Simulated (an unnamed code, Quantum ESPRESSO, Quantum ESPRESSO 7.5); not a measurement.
# 1T-NiSe2, 1 layer in an electric field

Wanted: polarisability and gap of 1T-NiSe2, 1 layer against a perpendicular field.

Calculated with Quantum ESPRESSO 7.5; plane-wave DFT, PBE, GBRV ultrasoft pseudopotentials (geometry and cross-check by the unnamed code with PAW datasets; geometry under PBE).

## Step 1: The starting structure

The cell holds 3 atoms: 2 Se and 1 Ni. Its edges and angles: a = 3.550 Å, b = 3.550 Å, c = 19.241 Å, α = 90.0°, β = 90.0°, γ = 120.0°. It derives from NiSe2. Vacuum lies along c.

Coordinates:

```cif
data_structure
_symmetry_space_group_name_H-M 'P 1'
_symmetry_Int_Tables_number 1
_cell_length_a 3.5500
_cell_length_b 3.5500
_cell_length_c 19.2415
_cell_angle_alpha 90.000
_cell_angle_beta 90.000
_cell_angle_gamma 120.000
_cell_volume 210.00
loop_
_atom_site_label
_atom_site_type_symbol
_atom_site_fract_x
_atom_site_fract_y
_atom_site_fract_z
_atom_site_occupancy
Se1 Se 0.66667 0.33333 0.44175 1
Ni2 Ni 0.00000 0.00000 0.50000 1
Se3 Se 0.33333 0.66667 0.55825 1
```

This run has no spin polarisation, although Ni can carry a moment. A spin-polarised state was not tried and may lie lower.

## Step 2: Relaxation with the unnamed code

The geometry comes first, from a plane-wave PAW code, so that the later runs on this slab share one structure.

input.yaml

```yaml
crystal:
  lattice:
    - [3.55, 0.0, 0.0]
    - [-1.775, 3.0743901834, 0.0]
    - [0.0, 0.0, 19.2414840322]
  atoms:
    - { symbol: Se, position: [0.6666666667, 0.3333333333, 0.4417538681] }
    - { symbol: Ni, position: [0.0, 0.0, 0.5] }
    - { symbol: Se, position: [0.3333333333, 0.6666666667, 0.5582461319] }
kpoints:
  mp_grid: { grid: [12, 12, 1] }
hamiltonian:
  xc: pbe
scf:
  occupations: { method: fermi_dirac, width: 0.05 }
  convergence: { dr2_threshold: 1.0e-08 }
efield:
  axis: 3
  dipole_correction: true
  ramp_position: 0.97
  ramp_width: 0.04
relax:
  f_tol: 0.01
  cell: { fix: [c, alpha, beta] }
output:
  write_potential: true
  write_density: true
  volumetric_format: npy
```

Command:

```console
> dft run input.yaml --threads 4 --pin off --max-ram 8192MiB --backend cpu --events-out ev --progress --plain --runs-dir out
```

Numbers of over 12 decimals in the logs are rounded to 6 here.

The log of the run:

```text
Warning: relax.cell: scf.convergence.dr2_threshold = 1e-8 eV is looser than the 3e-10 eV advised for a relaxation that steers and ends on the stress (1e-10 eV for each atom of the cell: 3). What an SCF threshold leaves in a stress goes as its square root, and in the free energy as the threshold itself, and one threshold admits the most on a small cell: [figures from the program's tests cut] Set scf.convergence.dr2_threshold to 3e-10 eV or tighter. The threshold is an SCF's pass mark: one that does not reach it within its budget of iterations ends unconverged, or closes short of it on a stop that the run arms, and scf.convergence.dr2_threshold's page says what that costs each kind of run
Engine: dft, aarch64-unknown-linux-gnu
Pseudopotentials: kind: paw
Pseudopotential: Se, paw, valence charge 16, recommended cutoff 420 eV (normal), Se.paw
Pseudopotential: Ni, paw, valence charge 18, recommended cutoff 420 eV (normal), Ni.paw
Functional definition: PBE
  parameter kappa = 0.804
  parameter beta = 0.066725
  exchange = pbe_x(kappa = kappa, mu = beta*pi^2/3)
  correlation = pbe_c(beta = beta)
Crystal: 3 atoms, lattice volume = 210.003 Å³
Basis set: ecut = 420 eV, 4067 PW (Γ), exchange–correlation on 48×48×270 points (8 copies of the dense FFT grid, shifted against one another)
Bands: 30, of which v1, the nominal top of the filled ones, is band 25 counted from 1 (24 counted from 0)
Symmetry: 6 space group operations
k-points: 19 of 144 (time reversal used)
Non-local potential: Se, projectors of the file, l = 0: 2, l = 1: 2, l = 2: 3, l = 3: 1
Non-local potential: Ni, projectors of the file, l = 0: 3, l = 1: 2, l = 2: 3, l = 3: 1
PAW form: soft (Blöchl's): semilocal exchange-correlation on the pseudo side does not see the compensation charge
PAW one-centre angular grid: Se, 590 points (default); XC on 64 Gauss nodes
PAW one-centre angular grid: Ni, 590 points (default); XC on 64 Gauss nodes
Initial density: superposition of atomic densities (neutral atoms: chi_scale 0, normalization atom), corrected by the library's trained network
Initial wavefunctions: pseudopotential atomic-orbital guess
Functional: x = pbe(κ = 0.804, μ = 0.219515), c = pbe(β = 0.066725)
SCF iter   1: F=—  HF=-16778.470826 eV  |F-HF|=—  |Δ(HF+E_count)|=         —  Δρ=4.59e-3  dr2=3.81e-2  ethr=1.77e-3  p=-0.000 e·Å  D=-4.57e-6 V/Å  ΔV_dip=0.00 eV  dr2_dipole=1.53e-7  V_vac-E_F(+/−)=4.96/4.96 eV  ⟨swp⟩=8.1  Hψ=2702  notcnv=0
efield: sawtooth ramp at fractional position 0.9700 (set: `efield.ramp_position`, or a place that a band, a saddle search or an elastic batch's reference lends), width 0.0400; the density the first Hamiltonian is built on has a dipole p = -0.000 e·Å; the dipole correction subtracts the counter field D = -4.57e-6 V/Å, which shifts the + side's vacuum level by +0.00 eV against the − side's; the planar-averaged density in the ramp window peaks in size at 1.4e-5 e/Å³
preconditioner: auto → Resta (q_TF=auto, 2.148 Å⁻¹)  ε∞=2.8  [insulator: Δε(μ)=0.393 eV  Ē_g=8.979 eV  σ=0.050 eV  W_gap=0.96  n_scr=42 (ndim 8)  ℏωp=12.0 eV  f_vac=0.711  D(μ)=0.10/eV (n_scr^D=0)  ε∞_Penn≈2.8  vacuum switching on, ρ_ref=5.8e-3 e/Å³]
SCF iter   2: F=—  HF=-16778.491283 eV  |F-HF|=—  |Δ(HF+E_count)|=   2.05e-2  Δρ=1.32e-2  dr2=2.83e-1  ethr=7.61e-5  p=0.000 e·Å  D=9.64e-5 V/Å  ΔV_dip=-0.00 eV  dr2_dipole=7.60e-7  V_vac-E_F(+/−)=4.98/4.98 eV  ⟨swp⟩=2.9  Hψ=1309  notcnv=0
preconditioner: auto → LDOS  [insulator: Δε(μ)=0.292 eV  Ē_g=9.079 eV  σ=0.050 eV  W_gap=0.90  n_scr=42 (ndim 8)  ℏωp=12.0 eV  f_vac=0.711  D(μ)=0.27/eV (n_scr^D=2)  ε∞_Penn≈2.8  β→1.0]
SCF iter   3: F=—  HF=-16778.467499 eV  |F-HF|=—  |Δ(HF+E_count)|=   2.38e-2  Δρ=2.79e-3  dr2=1.13e-2  ethr=7.61e-5  p=0.000 e·Å  D=4.31e-5 V/Å  ΔV_dip=-0.00 eV  dr2_dipole=4.08e-8  V_vac-E_F(+/−)=4.86/4.86 eV  ⟨swp⟩=3.0  Hψ=1191  notcnv=0
SCF iter   4: F=—  HF=-16778.466115 eV  |F-HF|=—  |Δ(HF+E_count)|=   1.38e-3  Δρ=2.55e-4  dr2=1.01e-4  ethr=2.26e-5  p=-0.000 e·Å  D=-1.46e-5 V/Å  ΔV_dip=0.00 eV  dr2_dipole=2.62e-8  V_vac-E_F(+/−)=4.85/4.85 eV  ⟨swp⟩=2.0  Hψ=896  notcnv=0
SCF iter   5: F=—  HF=-16778.466078 eV  |F-HF|=—  |Δ(HF+E_count)|=   3.74e-5  Δρ=5.11e-5  dr2=1.32e-5  ethr=2.03e-7  p=0.000 e·Å  D=1.31e-6 V/Å  ΔV_dip=-0.00 eV  dr2_dipole=7.22e-9  V_vac-E_F(+/−)=4.85/4.85 eV  ⟨swp⟩=3.0  Hψ=971  notcnv=0
SCF iter   6: F=—  HF=-16778.466094 eV  |F-HF|=—  |Δ(HF+E_count)|=   1.55e-5  Δρ=3.84e-5  dr2=2.98e-6  ethr=2.64e-8  p=-0.000 e·Å  D=-8.09e-6 V/Å  ΔV_dip=0.00 eV  dr2_dipole=1.46e-12  V_vac-E_F(+/−)=4.85/4.85 eV  ⟨swp⟩=2.2  Hψ=757  notcnv=0
SCF iter   7: F=—  HF=-16778.466124 eV  |F-HF|=—  |Δ(HF+E_count)|=   3.05e-5  Δρ=1.00e-5  dr2=1.86e-7  ethr=5.95e-9  p=-0.000 e·Å  D=-7.99e-6 V/Å  ΔV_dip=0.00 eV  dr2_dipole=2.19e-10  V_vac-E_F(+/−)=4.85/4.85 eV  ⟨swp⟩=1.6  Hψ=622  notcnv=0
SCF iter   8: F=-16778.466124 eV  HF=-16778.466124 eV  |F-HF|=2.41e-9  |Δ(HF+E_count)|=   2.05e-8  Δρ=6.29e-7  dr2=9.78e-10  ethr=2.00e-11  p=-0.000 e·Å  D=-9.71e-6 V/Å  ΔV_dip=0.00 eV  dr2_dipole=1.67e-11  V_vac-E_F(+/−)=4.85/4.85 eV  ⟨swp⟩=8.1  Hψ=4421  notcnv=0
SCF 1 converged in 8 iterations: F = -16778.466124 eV  dr2 = 9.78e-10
  greatest PAW one-centre occupation: 1.000 electrons in one spin orbital (limit 2), on the Ni atom at site 1 (counted from 0), in its partial waves of l = 1
relax step   1: F+E_penalty+E_count = -16778.46612399 eV  Δ(F+E_penalty+E_count) = +0.000e0 eV  max|allowed force component| = 1.321e0 eV/Å  Δτ_max = 0.0000 Å  P = +1.825 GPa  Ω = 210.003 Å³  fix = [c, alpha, beta]  reactions: c +2.259 GPa  (8 SCF iters, accepted)
Crystal: 3 atoms, lattice volume = 204.711 Å³
Basis set: ecut = 420 eV, 3971 PW (Γ), exchange–correlation on 48×48×270 points (8 copies of the dense FFT grid, shifted against one another)
Initial density: handed on by an earlier stage of this run
Initial wavefunctions: those handed on with the density
iter 1 solved again at ethr=9.70e-5 eV; its pass at ethr=3.10e-3 eV (dr2=4.85e-2 eV) is discarded
SCF iter   1: F=—  HF=-16778.616004 eV  |F-HF|=—  |Δ(HF+E_count)|=         —  Δρ=7.56e-3  dr2=4.99e-2  ethr=9.70e-5  p=-0.000 e·Å  D=-1.06e-5 V/Å  ΔV_dip=0.00 eV  dr2_dipole=2.22e-11  V_vac-E_F(+/−)=4.98/4.98 eV  ⟨swp⟩=1.8  Hψ=3254  notcnv=0
[...]
SCF iter   6: F=—  HF=-16778.613527 eV  |F-HF|=—  |Δ(HF+E_count)|=   2.81e-5  Δρ=2.74e-6  dr2=2.10e-8  ethr=5.86e-10  p=-0.000 e·Å  D=-1.20e-5 V/Å  ΔV_dip=0.00 eV  dr2_dipole=3.19e-9  V_vac-E_F(+/−)=4.94/4.94 eV  ⟨swp⟩=2.1  Hψ=839  notcnv=0
SCF iter   7: F=—  HF=-16778.613527 eV  |F-HF|=—  |Δ(HF+E_count)|=   1.30e-8  Δρ=1.81e-6  dr2=2.74e-8  ethr=2.00e-11  p=-0.000 e·Å  D=-2.51e-5 V/Å  ΔV_dip=0.00 eV  dr2_dipole=6.13e-9  V_vac-E_F(+/−)=4.94/4.94 eV  ⟨swp⟩=9.2  Hψ=3975  notcnv=0
SCF iter   8: F=-16778.613527 eV  HF=-16778.613527 eV  |F-HF|=3.39e-9  |Δ(HF+E_count)|=  5.78e-10  Δρ=1.55e-6  dr2=4.04e-9  ethr=2.00e-11  p=-0.000 e·Å  D=-1.64e-5 V/Å  ΔV_dip=0.00 eV  dr2_dipole=1.26e-10  V_vac-E_F(+/−)=4.94/4.94 eV  ⟨swp⟩=7.2  Hψ=3530  notcnv=0
SCF 3 converged in 8 iterations: F = -16778.613527 eV  dr2 = 4.04e-9
relax step   3: F+E_penalty+E_count = -16778.61352742 eV  Δ(F+E_penalty+E_count) = -3.977e-3 eV  max|allowed force component| = 7.978e-4 eV/Å  Δτ_max = 0.0161 Å  P = +0.085 GPa  Ω = 207.148 Å³  energy of the carried Pulay correction = +1.158e-4 eV  fix = [c, alpha, beta]  reactions: c +0.002 GPa  (8 SCF iters, accepted)
[...]
relax step   4: F+E_penalty+E_count = -16778.61394522 eV  Δ(F+E_penalty+E_count) = -4.178e-4 eV  max|allowed force component| = 7.805e-3 eV/Å  Δτ_max = 0.0059 Å  P = +0.010 GPa  Ω = 208.383 Å³  energy of the carried Pulay correction = +6.554e-5 eV  fix = [c, alpha, beta]  reactions: c +0.016 GPa  (8 SCF iters, accepted)
Initial wavefunctions: pseudopotential atomic-orbital guess (no wavefunctions were taken with the density)
iter 1 solved again at ethr=3.74e-7 eV; its pass at ethr=3.10e-3 eV (dr2=1.87e-4 eV) is discarded
SCF iter   1: F=—  HF=-16778.613865 eV  |F-HF|=—  |Δ(HF+E_count)|=         —  Δρ=3.48e-6  dr2=1.12e-8  ethr=3.74e-7  p=-0.000 e·Å  D=-1.88e-5 V/Å  ΔV_dip=0.00 eV  dr2_dipole=4.78e-13  V_vac-E_F(+/−)=4.95/4.95 eV  ⟨swp⟩=3.9  Hψ=4187  notcnv=0
efield: sawtooth ramp at fractional position 0.9700 (set: `efield.ramp_position`, or a place that a band, a saddle search or an elastic batch's reference lends), width 0.0400; the density the first Hamiltonian is built on has a dipole p = -0.000 e·Å; the dipole correction subtracts the counter field D = -1.88e-5 V/Å, which shifts the + side's vacuum level by +0.00 eV against the − side's; the planar-averaged density in the ramp window peaks in size at 1.9e-5 e/Å³
eigensolver tolerance schedule: the retry pair's looser diagonalisation over-reported the residual by 16633.65 of it (diagonalisation noise at an unbounded share of the residual, at the tolerance the schedule requests for it); recorded, not acted on — ethr = c·dr2/N_el stays at c = 1.0e-1
preconditioner: auto → LDOS  [insulator: Δε(μ)=0.241 eV  Ē_g=8.756 eV  σ=0.050 eV  W_gap=0.79  n_scr=30 (ndim 8)  ℏωp=12.1 eV  f_vac=0.699  D(μ)=0.24/eV (n_scr^D=2)  ε∞_Penn≈2.9  β→1.0]
SCF iter   2: F=—  HF=-16778.613893 eV  |F-HF|=—  |Δ(HF+E_count)|=   2.74e-5  Δρ=1.56e-5  dr2=3.01e-7  ethr=2.25e-11  p=-0.000 e·Å  D=-1.83e-5 V/Å  ΔV_dip=0.00 eV  dr2_dipole=4.50e-12  V_vac-E_F(+/−)=4.95/4.95 eV  ⟨swp⟩=4.3  Hψ=1758  notcnv=0
SCF iter   3: F=—  HF=-16778.613893 eV  |F-HF|=—  |Δ(HF+E_count)|=   7.21e-8  Δρ=1.01e-5  dr2=1.92e-7  ethr=2.25e-11  p=-0.000 e·Å  D=-1.87e-5 V/Å  ΔV_dip=0.00 eV  dr2_dipole=2.20e-13  V_vac-E_F(+/−)=4.95/4.95 eV  ⟨swp⟩=3.0  Hψ=1173  notcnv=0
SCF iter   4: F=-16778.613893 eV  HF=-16778.613893 eV  |F-HF|=3.22e-9  |Δ(HF+E_count)|=   2.02e-8  Δρ=6.71e-7  dr2=1.09e-9  ethr=2.00e-11  p=-0.000 e·Å  D=-1.87e-5 V/Å  ΔV_dip=0.00 eV  dr2_dipole=6.30e-14  V_vac-E_F(+/−)=4.95/4.95 eV  ⟨swp⟩=8.7  Hψ=4297  notcnv=0
SCF 5 converged in 4 iterations: F = -16778.613893 eV  dr2 = 1.09e-9
relax step   5: F+E_penalty+E_count = -16778.61389275 eV  Δ(F+E_penalty+E_count) = +5.247e-5 eV  max|allowed force component| = 7.839e-3 eV/Å  Δτ_max = 0.0000 Å  P = +0.009 GPa  Ω = 208.383 Å³  fix = [c, alpha, beta]  reactions: c +0.015 GPa  stress off target by 6.70e-3 GPa on what of the cell is left free  SCF on the basis re-selected at this cell (its energy is not comparable with the rows above)  (4 SCF iters)
basis re-selected at this cell: Δ(F+E_penalty+E_count) = +5.247e-5 eV, ΔP = -0.001 GPa vs the last step (what re-selecting the basis moved, of the pressure what is left beyond the Pulay correction that the steps carried, after the strain that the cell walked since its last selection, with what the two solves' SCF thresholds leave and, on support functions, any second-order correction that the steps lacked; it is no m [...]
WARN: The input density's exchange-correlation potential varies sharply where the density is thin. Do not read a vacuum level from v_tot or v_xc, or from such a field of the output density. On a cell that repeats whose density bears no net charge and no dipole along the vacuum's axis use v_es (v_loc + v_h of the components); under efield.dipole_correction with no amplitude use v_es + v_field, which holds any external [...]
SCF converged after 4 iterations
Free energy (F): -16778.613893 eV
Harris-Foulkes:  -16778.613893 eV  (|F-HF|=3.22e-9)
Internal energy: -16778.611193 eV  (E = F + TS)
E sigma→0 (E₀):  -16778.612543 eV
Entropy (-TS):   -0.002699 eV (-0.900 meV/atom)
Fermi energy:    -0.589775 eV
Dipole field:    D = -0.000018 V/Å  (p = -0.000021 e·Å, saw-weighted, corrected)
Work function:   Φ+ = 4.9499 eV   Φ− = 4.9496 eV
Levels:          The Fermi level and band energies are counted from a zero that moves with the ramp; work functions are not
--- Per-component energies (eV) ---
  E_band       = -1692.614649
  E_kinetic    = 517.778198
  E_local      = -51936.268470  (includes V_loc(G=0)·N_el)
  E_nonlocal   = -556.346529
  E_hartree    = 25336.791534
  E_xc         = -292.514462
  E_vxc        = -304.769224  (∫ρ·V_xc dr)
  E_paw        = -5451.892731  (= ΣΔE_a)
  E_vpaw       = -86.592515  (= ΣTr[D̂ρ^β])
  E_aug_tail   = -0.000665  (compensation charges beyond the density's cutoff)
  E_efield     = 0.000000  (sawtooth field / dipole correction)
  E_vefield    = 0.000177  (∫n·V_field dr)
  E_ewald      = 15603.841932
  E_smearing   = -0.002699  (= −TS)
  E_closure    = -0.000000  (closes the sum)
  Σ components = -16778.613893   (vs F -16778.613893, Δ=0.00e0)
--- Forces (eV/Å), atoms counted from 1 ---
  atom   1  Se     0.00000000     0.00000000    -0.00783592
  atom   2  Ni     0.00000000     0.00000000    -0.00000374
  atom   3  Se    -0.00000000    -0.00000000     0.00783938
  max |Σ_I F_I| component: 2.82e-7 eV/Å
--- Stress (GPa, compression-positive) ---
        0.006696      -0.000000       0.000000
        0.000000       0.006696      -0.000000
        0.000000       0.000000       0.015061
  P = ⅓ Tr σ = 0.0095 GPa (0.095 kbar)
--- Band table (eV; the first three rows and the last of 19) ---
  k-point 0: bands = [... 21 lower, -2.2854, -1.5535, -0.6664, -0.6664, 0.8906, 0.8906, 3.6122, 4.0106, ... 1 higher]
  k-point 1: bands = [... 21 lower, -2.3727, -1.4293, -1.0413, -0.7851, 0.5011, 0.8543, 3.7751, 4.1202, ... 1 higher]
  k-point 2: bands = [... 21 lower, -2.6241, -1.6578, -1.1194, -1.1166, -0.2600, 0.7902, 4.1446, 4.3876, ... 1 higher]
  k-point 18: bands = [... 21 lower, -3.6662, -2.9500, -2.3078, -2.3078, -0.1367, -0.1367, 5.4082, 7.0746, ... 1 higher]
--- Relaxed structure (4 steps of the walk, 4 accepted, 1 SCFs on fresh bases) ---
  F+E_penalty+E_count = -16778.61389275 eV   max|allowed force component| = 7.839e-3 eV/Å   (the final SCF, on the basis selected at the relaxed cell)
  cell:  # Å, volume = 208.3831 Å³
    - [3.536280, -5.077500794409477e-19, 0]
    - [-1.768140, 3.062508, 0]
    - [0, 0, 19.2414840322]
  atoms:
    - { symbol: Se, position: [0.666667, 0.333333, 0.435450] }
    - { symbol: Ni, position: [0, 0, 0.500000] }
    - { symbol: Se, position: [0.333333, 0.666667, 0.564550] }
```

It took 14 s on 4 threads of Arm Neoverse V2, shared host; peak memory 0.52 GiB; 51 s of CPU time.

The steps of the relaxation:

| step | energy less that of the first step (eV) | largest force component (eV/Å) | pressure (GPa) | volume (Å³) |
| --- | --- | --- | --- | --- |
| 1 | 0.0000 | 1.3207 | 1.82 | 210.00 |
| 2 | -0.1434 | 0.0492 | 0.17 | 204.71 |
| 3 | -0.1474 | 0.0008 | 0.09 | 207.15 |
| 4 | -0.1478 | 0.0078 | 0.01 | 208.38 |
| 5* | -0.1478 | 0.0078 | 0.01 | 208.38 |

Relaxation steps marked * repeat the geometry before them on a plane-wave basis chosen anew for their cell, so energy and pressure can jump there.

Forces are held to the 6 operations that the run works with; a distortion that breaks them can't arise in this run.

| cell as run | before | after | change |
| --- | --- | --- | --- |
| a (Å) | 3.550 | 3.536 | -0.4 % |
| b (Å) | 3.550 | 3.536 | -0.4 % |

The atoms that moved most (Å, along periodic axes as changes of fractional coordinates times the final cell, across vacuum about the mean position):

| atom | dx | dy | dz | length |
| --- | --- | --- | --- | --- |
| Se1 | 0.000 | 0.000 | -0.121 | 0.121 |
| Se3 | 0.000 | 0.000 | 0.121 | 0.121 |

The relaxed structure:

```xyz
3
Lattice="3.5363 0.0000 0.0000 -1.7681 3.0625 0.0000 0.0000 0.0000 19.2415" Properties=species:S:1:pos:R:3
Se    1.7681    1.0208    8.3787
Ni    0.0000    0.0000    9.6207
Se    0.0000    2.0417   10.8628
```

Read from the output:

| Quantity | Value |
| --- | --- |
| free energy | -16778.6139 eV |
| energy at zero smearing | -16778.6125 eV |
| smearing term TS | 0.002699 eV |
| Fermi energy | -0.5898 eV |
| gap by band count | 0.2415 eV |
| symmetry operations | 6 |
| dipole along the normal | -2.12e-5 e·Å |
| vacuum level at the upper face over a Fermi level inside the gap | 4.950 eV |
| vacuum level at the lower face over a Fermi level inside the gap | 4.950 eV |

(Part 1 of 6 ends here.)

[Logs are printed without paths, hosts, clocks, repeated set-up lines and the standing remarks that a program may print on its own settings, such as how far it seeks lower states.]

[Hosts, paths, dates, database ids (printed as entryN), source tags and the programs' standing remarks are cut or masked in the printed files.]

[Maps of the electrostatic potential energy from the unnamed code leave out the sawtooth potential of an applied field or a dipole correction, so their vacuum need not be flat; planar profiles and work functions include it.]
